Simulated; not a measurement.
# Y2CF2/Y2CF2 (MXene multilayer): band gap by G0W0 on PBE

Wanted: the gap of Y2CF2/Y2CF2 (MXene multilayer) with a many-body correction, and the time that it takes.

Calculated with an electronic-structure code; PBE, then G0W0 on it, plane waves, PAW.

Report form: the programs' logs are mostly left out.

**1. Set-up**

The cell holds 10 atoms: 2 C, 4 Y and 4 F. Cell: a = 3.560 Å, b = 3.560 Å, c = 50.600 Å, α = 90.0°, β = 90.0°, γ = 120.0°. It derives from C1F2Y2. Regions: layer 1 (Y2CF2), 5 atoms (1 C, 2 Y and 2 F); layer 2 (Y2CF2), 5 atoms (1 C, 2 Y and 2 F). Vacuum lies along c.

As a file:

```xyz
10
Lattice="3.5600 0.0000 0.0000 -1.7800 3.0831 0.0000 0.0000 0.0000 50.6000" Properties=species:S:1:pos:R:3
C     0.0000    0.0000   21.7000
Y     0.0000    2.0554   23.0000
Y     1.7800    1.0277   20.4000
F     1.7800    1.0277   23.9500
F     0.0000    2.0554   19.4500
C     0.0000    0.0000   28.9000
Y     0.0000    2.0554   30.2000
Y     1.7800    1.0277   27.6000
F     1.7800    1.0277   31.1500
F     0.0000    2.0554   26.6500
```

The start is a generated structure, not a measured one. At the settings of the band run the largest force is still 0.07 eV/Å. The default PAW set here is soft_2. Its files were made with PBE. The Coulomb interaction is cut off across the vacuum.

**2. Relaxation**

The structure is relaxed first.

This step: DFT, PBE-D3(BJ), plane waves, PAW.

File input.yaml:

```yaml
crystal:
  lattice:
    - [3.56, 0.0, 0.0]
    - [-1.78, 3.0830504375, 0.0]
    - [0.0, 0.0, 50.6]
  atoms:
    - { symbol: C, position: [0.0, 0.0, 0.4288537549] }
    - { symbol: "Y", position: [0.3333333333, 0.6666666667, 0.4545454545] }
    - { symbol: "Y", position: [0.6666666667, 0.3333333333, 0.4031620553] }
    - { symbol: F, position: [0.6666666667, 0.3333333333, 0.4733201581] }
    - { symbol: F, position: [0.3333333333, 0.6666666667, 0.3843873518] }
    - { symbol: C, position: [0.0, 0.0, 0.5711462451] }
    - { symbol: "Y", position: [0.3333333333, 0.6666666667, 0.5968379447] }
    - { symbol: "Y", position: [0.6666666667, 0.3333333333, 0.5454545455] }
    - { symbol: F, position: [0.6666666667, 0.3333333333, 0.6156126482] }
    - { symbol: F, position: [0.3333333333, 0.6666666667, 0.5266798419] }
  periodic: [true, true, false]
kpoints:
  mp_grid: { grid: [9, 9, 1] }
hamiltonian:
  xc: pbe
  dispersion: d3bj
scf:
  occupations: { method: fermi_dirac, width: 0.02 }
relax:
  f_tol: 0.01
  max_steps: 100
  cell: {}
```

Launch:

```
dft run input.yaml --threads 4 --pin off --max-ram 17510MiB --backend cpu --events-out ev --progress --plain --runs-dir out
```

Run time: 72 s. Hardware: 4 threads of Arm Neoverse V1, shared host; peak memory 1.2 GiB; 4.4 min of CPU time.

Relaxation path:

| step | energy less that of the first step (eV) | largest force component (eV/Å) | volume (Å³) |
| --- | --- | --- | --- |
| 1 | 0.0000 | 1.6239 | 555.37 |
| 2 | -0.7919 | 0.7311 | 561.74 |
| 3 | -0.9703 | 0.0859 | 566.31 |
| 4 | -1.0193 | 0.2423 | 556.69 |
| 5 | -1.0430 | 0.1024 | 561.43 |
| 6 | -1.0493 | 0.0365 | 564.67 |
| 7 | -1.0495 | 0.0060 | 564.57 |
| 8* | -1.0558 | 0.0059 | 564.57 |
| 9 | -1.0555 | 0.0017 | 565.14 |
| 10* | -1.0560 | 0.0017 | 565.14 |

Relaxation steps marked * repeat the geometry before them on a plane-wave basis chosen anew for their cell, so energy and pressure can jump there.

The run keeps the 12 symmetry operations that it works with, so distortions that break them were not tested.

| cell as run | before | after | change |
| --- | --- | --- | --- |
| a (Å) | 3.560 | 3.591 | +0.9 % |
| b (Å) | 3.560 | 3.591 | +0.9 % |

The atoms that moved most (Å, along periodic axes as changes of fractional coordinates times the final cell, across vacuum about the mean position):

| atom | dx | dy | dz | length |
| --- | --- | --- | --- | --- |
| F10 | 0.000 | 0.000 | -0.583 | 0.583 |
| F4 | 0.000 | 0.000 | 0.583 | 0.583 |
| Y2 | 0.000 | 0.000 | 0.408 | 0.408 |
| Y8 | 0.000 | 0.000 | -0.408 | 0.408 |
| C1 | 0.000 | 0.000 | 0.348 | 0.348 |
| C6 | 0.000 | 0.000 | -0.348 | 0.348 |
| Y7 | 0.000 | 0.000 | -0.283 | 0.283 |
| Y3 | 0.000 | 0.000 | 0.283 | 0.283 |

**3. Bands along the symmetry lines**

Levels along a band path and on the mesh show where this functional puts the band edges.

This step: DFT, PBE, plane waves, PAW.

The cell differs from the one that the last finished run ended in (c 50.600 → 46.300 Å).

File input.yaml:

```yaml
crystal:
  lattice:
    - [3.5911971115, 0.0, 0.0]
    - [-1.7955985558, 3.1100679286, 0.0]
    - [0.0, 0.0, 46.3]
  atoms:
    - { symbol: C, position: [0.0, 0.0, 0.4297657445] }
    - { symbol: "Y", position: [0.3333333333, 0.6666666667, 0.4591384985] }
    - { symbol: "Y", position: [0.6666666667, 0.3333333333, 0.4002769167] }
    - { symbol: F, position: [0.6666666667, 0.3333333333, 0.4834332773] }
    - { symbol: F, position: [0.3333333333, 0.6666666667, 0.375222731] }
    - { symbol: C, position: [0.0, 0.0, 0.5702342555] }
    - { symbol: "Y", position: [0.3333333333, 0.6666666667, 0.5997230833] }
    - { symbol: "Y", position: [0.6666666667, 0.3333333333, 0.5408615015] }
    - { symbol: F, position: [0.6666666667, 0.3333333333, 0.624777269] }
    - { symbol: F, position: [0.3333333333, 0.6666666667, 0.5165667227] }
  periodic: [true, true, false]
kpoints:
  mp_grid: { grid: [6, 6, 1] }
  band_path:
    path:
      - [0, 0, 0]
      - [0.5, 0, 0]
      - [0.3333333333333, 0.3333333333333, 0]
      - [0, 0, 0]
    npoints: 10
hamiltonian:
  xc: pbe
scf:
  occupations: { method: fermi_dirac, width: 0.02 }
  n_extra_bands: 7
output:
  eigenvalues: true
  forces: true
  stress: true
  write_density: true
  write_potential: true
  elf: true
  volumetric_format: npy
```

Run time: 11 s. Hardware: 4 threads; peak memory 1.1 GiB.

Numbers from this step:

```yaml
filled_bands: 40
gap: 1.118 eV
valence_top_at: Γ
conduction_bottom_at: M
least_direct_gap: 1.278 eV
cell_height: 46.30 Å
thickness_between_outer_atoms: 11.55 Å
ionisation_potential_top_face: 4.243 eV
electron_affinity_top_face: 3.125 eV
```

Over mesh and path the gap is 1.118 eV, from k = Γ to k = (0.500, 0.000, 0.000). The least direct gap found is 1.278 eV, at k = (0.500, 0.000, 0.000). The program's warnings for this run: xc potential rough in thin density.

Electronic bands along the path, in eV, zero at the top of the highest nominally filled band:

| point | band 37 | band 38 | band 39 | band 40 | band 41 | band 42 | band 43 | band 44 |
| --- | --- | --- | --- | --- | --- | --- | --- | --- |
| Γ | 0.00 | 0.00 | 0.00 | 0.00 | 2.83 | 2.85 | 3.10 | 3.10 |
| halfway | -0.88 | -0.81 | -0.15 | -0.12 | 1.88 | 2.01 | 3.32 | 3.54 |
| M | -0.58 | -0.53 | -0.18 | -0.16 | 1.12 | 1.31 | 4.25 | 4.58 |
| halfway | -0.70 | -0.67 | -0.58 | -0.54 | 1.95 | 2.12 | 3.96 | 4.29 |
| K | -1.14 | -1.14 | -0.58 | -0.56 | 2.84 | 3.06 | 3.86 | 3.86 |
| halfway | -0.85 | -0.80 | -0.42 | -0.42 | 2.58 | 2.59 | 2.69 | 2.75 |
| Γ | 0.00 | 0.00 | 0.00 | 0.00 | 2.83 | 2.85 | 3.10 | 3.10 |

ELF in the ca plane at fractional y = 0.333, with atoms of Y and F within 0.2 Å of it. It is the smooth field of the valence electrons, not physical close to the nuclei.

Values, 5 rows by 16 columns, each cell a mean:
```
0.00 0.00 0.00 0.00 0.00 0.03 0.26 0.68 0.29 0.20 0.25 0.62 0.12 0.56 0.51 0.27
0.00 0.00 0.00 0.00 0.00 0.01 0.54 0.68 0.40 0.11 0.52 0.69 0.31 0.72 0.71 0.12
0.00 0.00 0.00 0.00 0.00 0.03 0.29 0.71 0.29 0.20 0.27 0.64 0.13 0.59 0.53 0.25
0.00 0.00 0.00 0.00 0.02 0.21 0.24 0.14 0.58 0.30 0.16 0.06 0.20 0.12 0.33 0.57
0.00 0.00 0.00 0.00 0.02 0.22 0.26 0.13 0.61 0.31 0.17 0.04 0.21 0.12 0.35 0.58
```
Columns run along c (16.0 Å, from fractional 0.24 to 0.59 of the cell), rows up along a (3.6 Å). Atoms in or near the plane, at fractional coordinates: Y at (0.40, 0.67), F at (0.48, 0.67), Y at (0.54, 0.67).

Valence density in the ca plane at fractional y = 0.333, with atoms of Y and F within 0.2 Å of it. It is the smooth field of the valence electrons, not physical close to the nuclei.

Values in units of 1e0 e/Å³, 5 rows by 16 columns, each cell a mean:
```
0.0 0.0 0.0 0.0 0.0 0.0 0.4 1.6 0.4 0.1 0.3 1.3 0.1 1.1 1.1 0.2
0.0 0.0 0.0 0.0 0.0 0.0 1.0 3.5 0.8 0.1 1.3 7.4 0.3 2.5 2.5 0.1
0.0 0.0 0.0 0.0 0.0 0.0 0.4 1.8 0.4 0.1 0.4 1.5 0.1 1.2 1.2 0.2
0.0 0.0 0.0 0.0 0.0 0.0 0.1 0.2 0.3 0.3 0.2 0.1 0.1 0.2 0.2 0.3
0.0 0.0 0.0 0.0 0.0 0.0 0.2 0.1 0.3 0.3 0.3 0.1 0.1 0.1 0.2 0.3
```
Columns run along c (16.0 Å, from fractional 0.24 to 0.59 of the cell), rows up along a (3.6 Å). Atoms in or near the plane, at fractional coordinates: Y at (0.40, 0.67), F at (0.48, 0.67), Y at (0.54, 0.67).

**4. G0W0 on the 6×6×1 mesh**

G0W0 replaces the xc potential by a self-energy built once from the orbitals of the start. Levels are corrected in the window of bands that the input names, at points of the mesh.

This step: G0W0 on PBE, plane waves, PAW.

input.yaml, the sections that differ from step 3:

```yaml
kpoints:
  mp_grid: { grid: [6, 6, 1] }
scf:
  occupations: { method: fixed }
  convergence: { dr2_threshold: 1.0e-10 }
gw:
  n_empty_bands: 415
  ecut_chi: 50.0
  qp_bands: [v3, c3]
  qp_kpoints: band_edges
  screening: { model: contour_deformation }
# crystal, hamiltonian: as in step 3
# output: removed
```

It took 4.5 min on 4 threads; peak memory 3.5 GiB.

Numbers from this step:

```
bands summed                                    : 455
plane waves in the screening matrix             : 401
q-points in the mesh                            : 36
G0W0 gap over the corrected points              : 1.895 eV
k of the valence top                            : 0, 0, 0
k of the conduction bottom                      : 0, -0.5, 0
starting gap on the mesh                        : 1.118 eV
Z at the valence top                            : 0.7092
Z at the conduction bottom                      : 0.7423
least direct G0W0 gap over the corrected points : 2.075 eV
```

Over 6 of 7 irreducible mesh points the G0W0 gap is 1.895 eV, from k = Γ to k = (0.000, -0.500, 0.000). The PBE gap of this run on the mesh is 1.118 eV. The two states that bound the G0W0 gap lie that far apart at the start, so the correction of the gap is 1.895 − 1.118 = +0.777 eV.

Labels follow the order of the start: v1 is the top filled band, c1 the lowest empty one; levels that stay degenerate share a row, the window can cut a multiplet, doubted levels are not marked in this list, bands outside the window were not corrected, and the list may be a part of the corrected levels. The levels before and after the correction (eV, zero at the valence-band top of each column):

|  | conduction bottom | valence top |
| --- | --- | --- |
| Kohn-Sham | 1.12 | 0.00 |
| G0W0 | 1.89 | 0.00 |

|  | level | occupation | energy (eV) |
| --- | --- | --- | --- |
| Kohn-Sham | Γ v3-v1 | 2 | -0.001 |
| Kohn-Sham | Γ c1 | 0 | 2.832 |
| Kohn-Sham | Γ c2 | 0 | 2.855 |
| Kohn-Sham | Γ c3 | 0 | 3.101 |
| Kohn-Sham | (0 -0.5 0) v3 | 2 | -0.534 |
| Kohn-Sham | (0 -0.5 0) v2 | 2 | -0.179 |
| Kohn-Sham | (0 -0.5 0) v1 | 2 | -0.160 |
| Kohn-Sham | (0 -0.5 0) c1 | 0 | 1.118 |
| Kohn-Sham | (0 -0.5 0) c2 | 0 | 1.313 |
| Kohn-Sham | (0 -0.5 0) c3 | 0 | 4.250 |
| G0W0 | Γ v3-v1 | 2 | -0.001 |
| G0W0 | Γ c1 | 0 | 3.341 |
| G0W0 | Γ c2 | 0 | 3.380 |
| G0W0 | Γ c3 | 0 | 4.071 |
| G0W0 | (0 -0.5 0) v3 | 2 | -0.685 |
| G0W0 | (0 -0.5 0) v2 | 2 | -0.200 |
| G0W0 | (0 -0.5 0) v1 | 2 | -0.180 |
| G0W0 | (0 -0.5 0) c1 | 0 | 1.895 |
| G0W0 | (0 -0.5 0) c2 | 0 | 2.104 |
| G0W0 | (0 -0.5 0) c3 | 0 | 5.106 |

The parts of the quasiparticle energy for the two states that bound the G0W0 gap, in eV on the run's own scale (QP = start + Σx + Σc − Vxc, with Σc at the quasiparticle energy):

| edge | k | band | start | Σx | Σc | Vxc | Z | QP |
| --- | --- | --- | --- | --- | --- | --- | --- | --- |
| valence top | Γ | 39 | −4.243 | −17.080 | 1.957 | −15.064 | 0.709 | −4.301 |
| conduction bottom | (0.000, -0.500, 0.000) | 41 | −3.125 | −8.688 | −3.728 | −13.134 | 0.742 | −2.407 |

**5. Spin-orbit coupling**

This run has two-component orbitals with spin-orbit coupling.

This step: DFT, PBE with spin-orbit coupling, plane waves, PAW.

input.yaml, the sections that differ from step 4:

```yaml
kpoints:
  mp_grid: { grid: [6, 6, 1] }
  band_path:
    path: [[0.0, 0.0, 0.0], [0.5, 0.0, 0.0], [0.3333333333, 0.3333333333, 0.0]]
    npoints: 1
scf:
  occupations: { method: fermi_dirac, width: 0.02 }
  n_extra_bands: 14
magnetization:
  noncollinear: true
  spin_orbit: true
output:
  eigenvalues: true
  forces: true
  stress: true
  write_density: true
  write_potential: true
  elf: true
  volumetric_format: npy
# crystal, hamiltonian: as in step 4
# gw: removed
```

Elapsed: 56 s, on 4 threads; peak memory 3.2 GiB; 3.6 min of CPU time.

Numbers from this step:

```
gap                             : 1.114 eV
valence top at                  : Γ
conduction bottom at            : M
least direct gap                : 1.275 eV
cell height                     : 46.30 Å
thickness between outer atoms   : 11.55 Å
ionisation potential (top face) : 4.238 eV
electron affinity (top face)    : 3.124 eV
```

Over mesh and listed points the gap is 1.114 eV, from k = Γ to k = (0.500, 0.000, 0.000). The least direct gap found is 1.275 eV, at k = (0.500, 0.000, 0.000). PBE+SOC against PBE: 1.114 − 1.118 = −0.004 eV, with the same mesh, set of files (read in its fully relativistic form for the spin-orbit run) and cutoff, and both edges at the same k points. The spin-orbit run sees mesh and listed points alone, so its gap is an upper bound: the coupling can move an edge off these points, and the change over the zone, its sign included where it is small, is not known. The program's warnings for this run: xc potential rough in thin density.

**6. The runs together**

Each gap is the least one over the points named; times are wall times on shared hosts, not benchmarks. A G0W0 time includes the run's own self-consistent start. Runs with listed points see these and the mesh alone, so an edge that moves elsewhere is missed. Rows marked * are further runs, not shown as steps, whose inputs differ from the G0W0 step on the same start in the columns given; solver thresholds can differ too. Symmetry makes (0.500, 0.000, 0.000) and (0.000, -0.500, 0.000) one point.

| level | mesh | files, cutoff | bands summed, screening | points | gap (eV) | valence top | conduction bottom | least direct gap (eV) | time |
| --- | --- | --- | --- | --- | --- | --- | --- | --- | --- |
| PBE | 6×6×1 | soft_2 PAW, 420 eV | - | mesh and path | 1.118 | Γ | (0.500, 0.000, 0.000) | 1.278 | 11 s |
| PBE+SOC | 6×6×1 | soft_2 PAW, 420 eV | - | mesh and listed points | 1.114 | Γ | (0.500, 0.000, 0.000) | 1.275 | 56 s |
| G0W0@PBE* | 6×6×1 | soft_2 PAW, 420 eV | 213, 28 eV | 6 of 7 irreducible mesh points | 1.804 | Γ | (0.000, -0.500, 0.000) | 1.960 | 91 s |
| G0W0@PBE | 6×6×1 | soft_2 PAW, 420 eV | 455, 50 eV | 6 of 7 irreducible mesh points | 1.895 | Γ | (0.000, -0.500, 0.000) | 2.075 | 4.5 min |

**7. Outcome**

- PBE gap over mesh and path: 1.118 eV, from k = Γ to k = (0.500, 0.000, 0.000)
- G0W0@PBE gap over 6 of 7 irreducible mesh points: 1.895 eV, from k = Γ to k = (0.000, -0.500, 0.000)
- PBE+SOC gap over mesh and listed points: 1.114 eV
- GW settings: 6×6×1 mesh, 415 empty bands, screening to 50 eV
- known limits: finite bands, screening cutoff and k mesh; no spin-orbit coupling in G0W0; screening cutoff under 40 eV in some runs

Over 6 of 7 irreducible mesh points the G0W0 gap is 1.895 eV, from k = Γ to k = (0.000, -0.500, 0.000). The PBE gap of this run on the mesh is 1.118 eV. The two states that bound the G0W0 gap lie that far apart at the start, so the correction of the gap is 1.895 − 1.118 = +0.777 eV. The valence state moves by −4.301 − (−4.243) = −0.058 eV and the conduction state by −2.407 − (−3.125) = +0.718 eV, on the run's own scale; with 213 bands the edge states move by +0.213 and +0.899 eV, so the split between the edges depends on the bands and cutoff. Both edges that PBE shows over mesh and path lie at k points where levels were corrected. Levels at other points were not corrected, so a lower G0W0 gap elsewhere in the zone is not ruled out. From 213 bands and 28 eV to 455 bands and 50 eV the gap moves by 1.895 − 1.804 = +0.091 eV; bands and screening cutoff rise together, so their parts are not told apart. Two runs can't test a law of convergence, so the limit is not known. PBE+SOC against PBE: 1.114 − 1.118 = −0.004 eV, with the same mesh, set of files (read in its fully relativistic form for the spin-orbit run) and cutoff, and both edges at the same k points. The spin-orbit run sees mesh and listed points alone, so its gap is an upper bound: the coupling can move an edge off these points, and the change over the zone, its sign included where it is small, is not known. What spin-orbit coupling does to the G0W0 levels was not computed, so no sum with the G0W0 gap is formed. The G0W0 runs are scalar-relativistic. No pair of G0W0 runs that differ in the mesh alone is shown (6×6×1 is a supercell whose nearest images lie 22 Å apart), so the error from the mesh is not known here. G0W0 is shown with one set of atomic data (soft_2 PAW), so the error from the files is not known here. A screening cutoff under 40 eV is crude: G0W0@PBE with 213 bands at 28 eV. Here neighbouring layers have come within bonding distance, so this is no stack of separate sheets.

[Paths, hosts, dates, memory and timing lines, banners, echoed tables and standing remarks are left out of the program output.]

[Logs are printed without paths, hosts, clocks, repeated set-up lines and the standing remarks that a program may print on its own settings, such as how far it seeks lower states.]

[Runs of the session that timed out or met a known fault of the program may be left out.]

[Cells called generated may have been cut or substituted from an entry of the Crystallography Open Database or the Materials Project.]

[Hosts, paths, dates, database ids (printed as entryN), source tags and the programs' standing remarks are cut or masked in the printed files.]
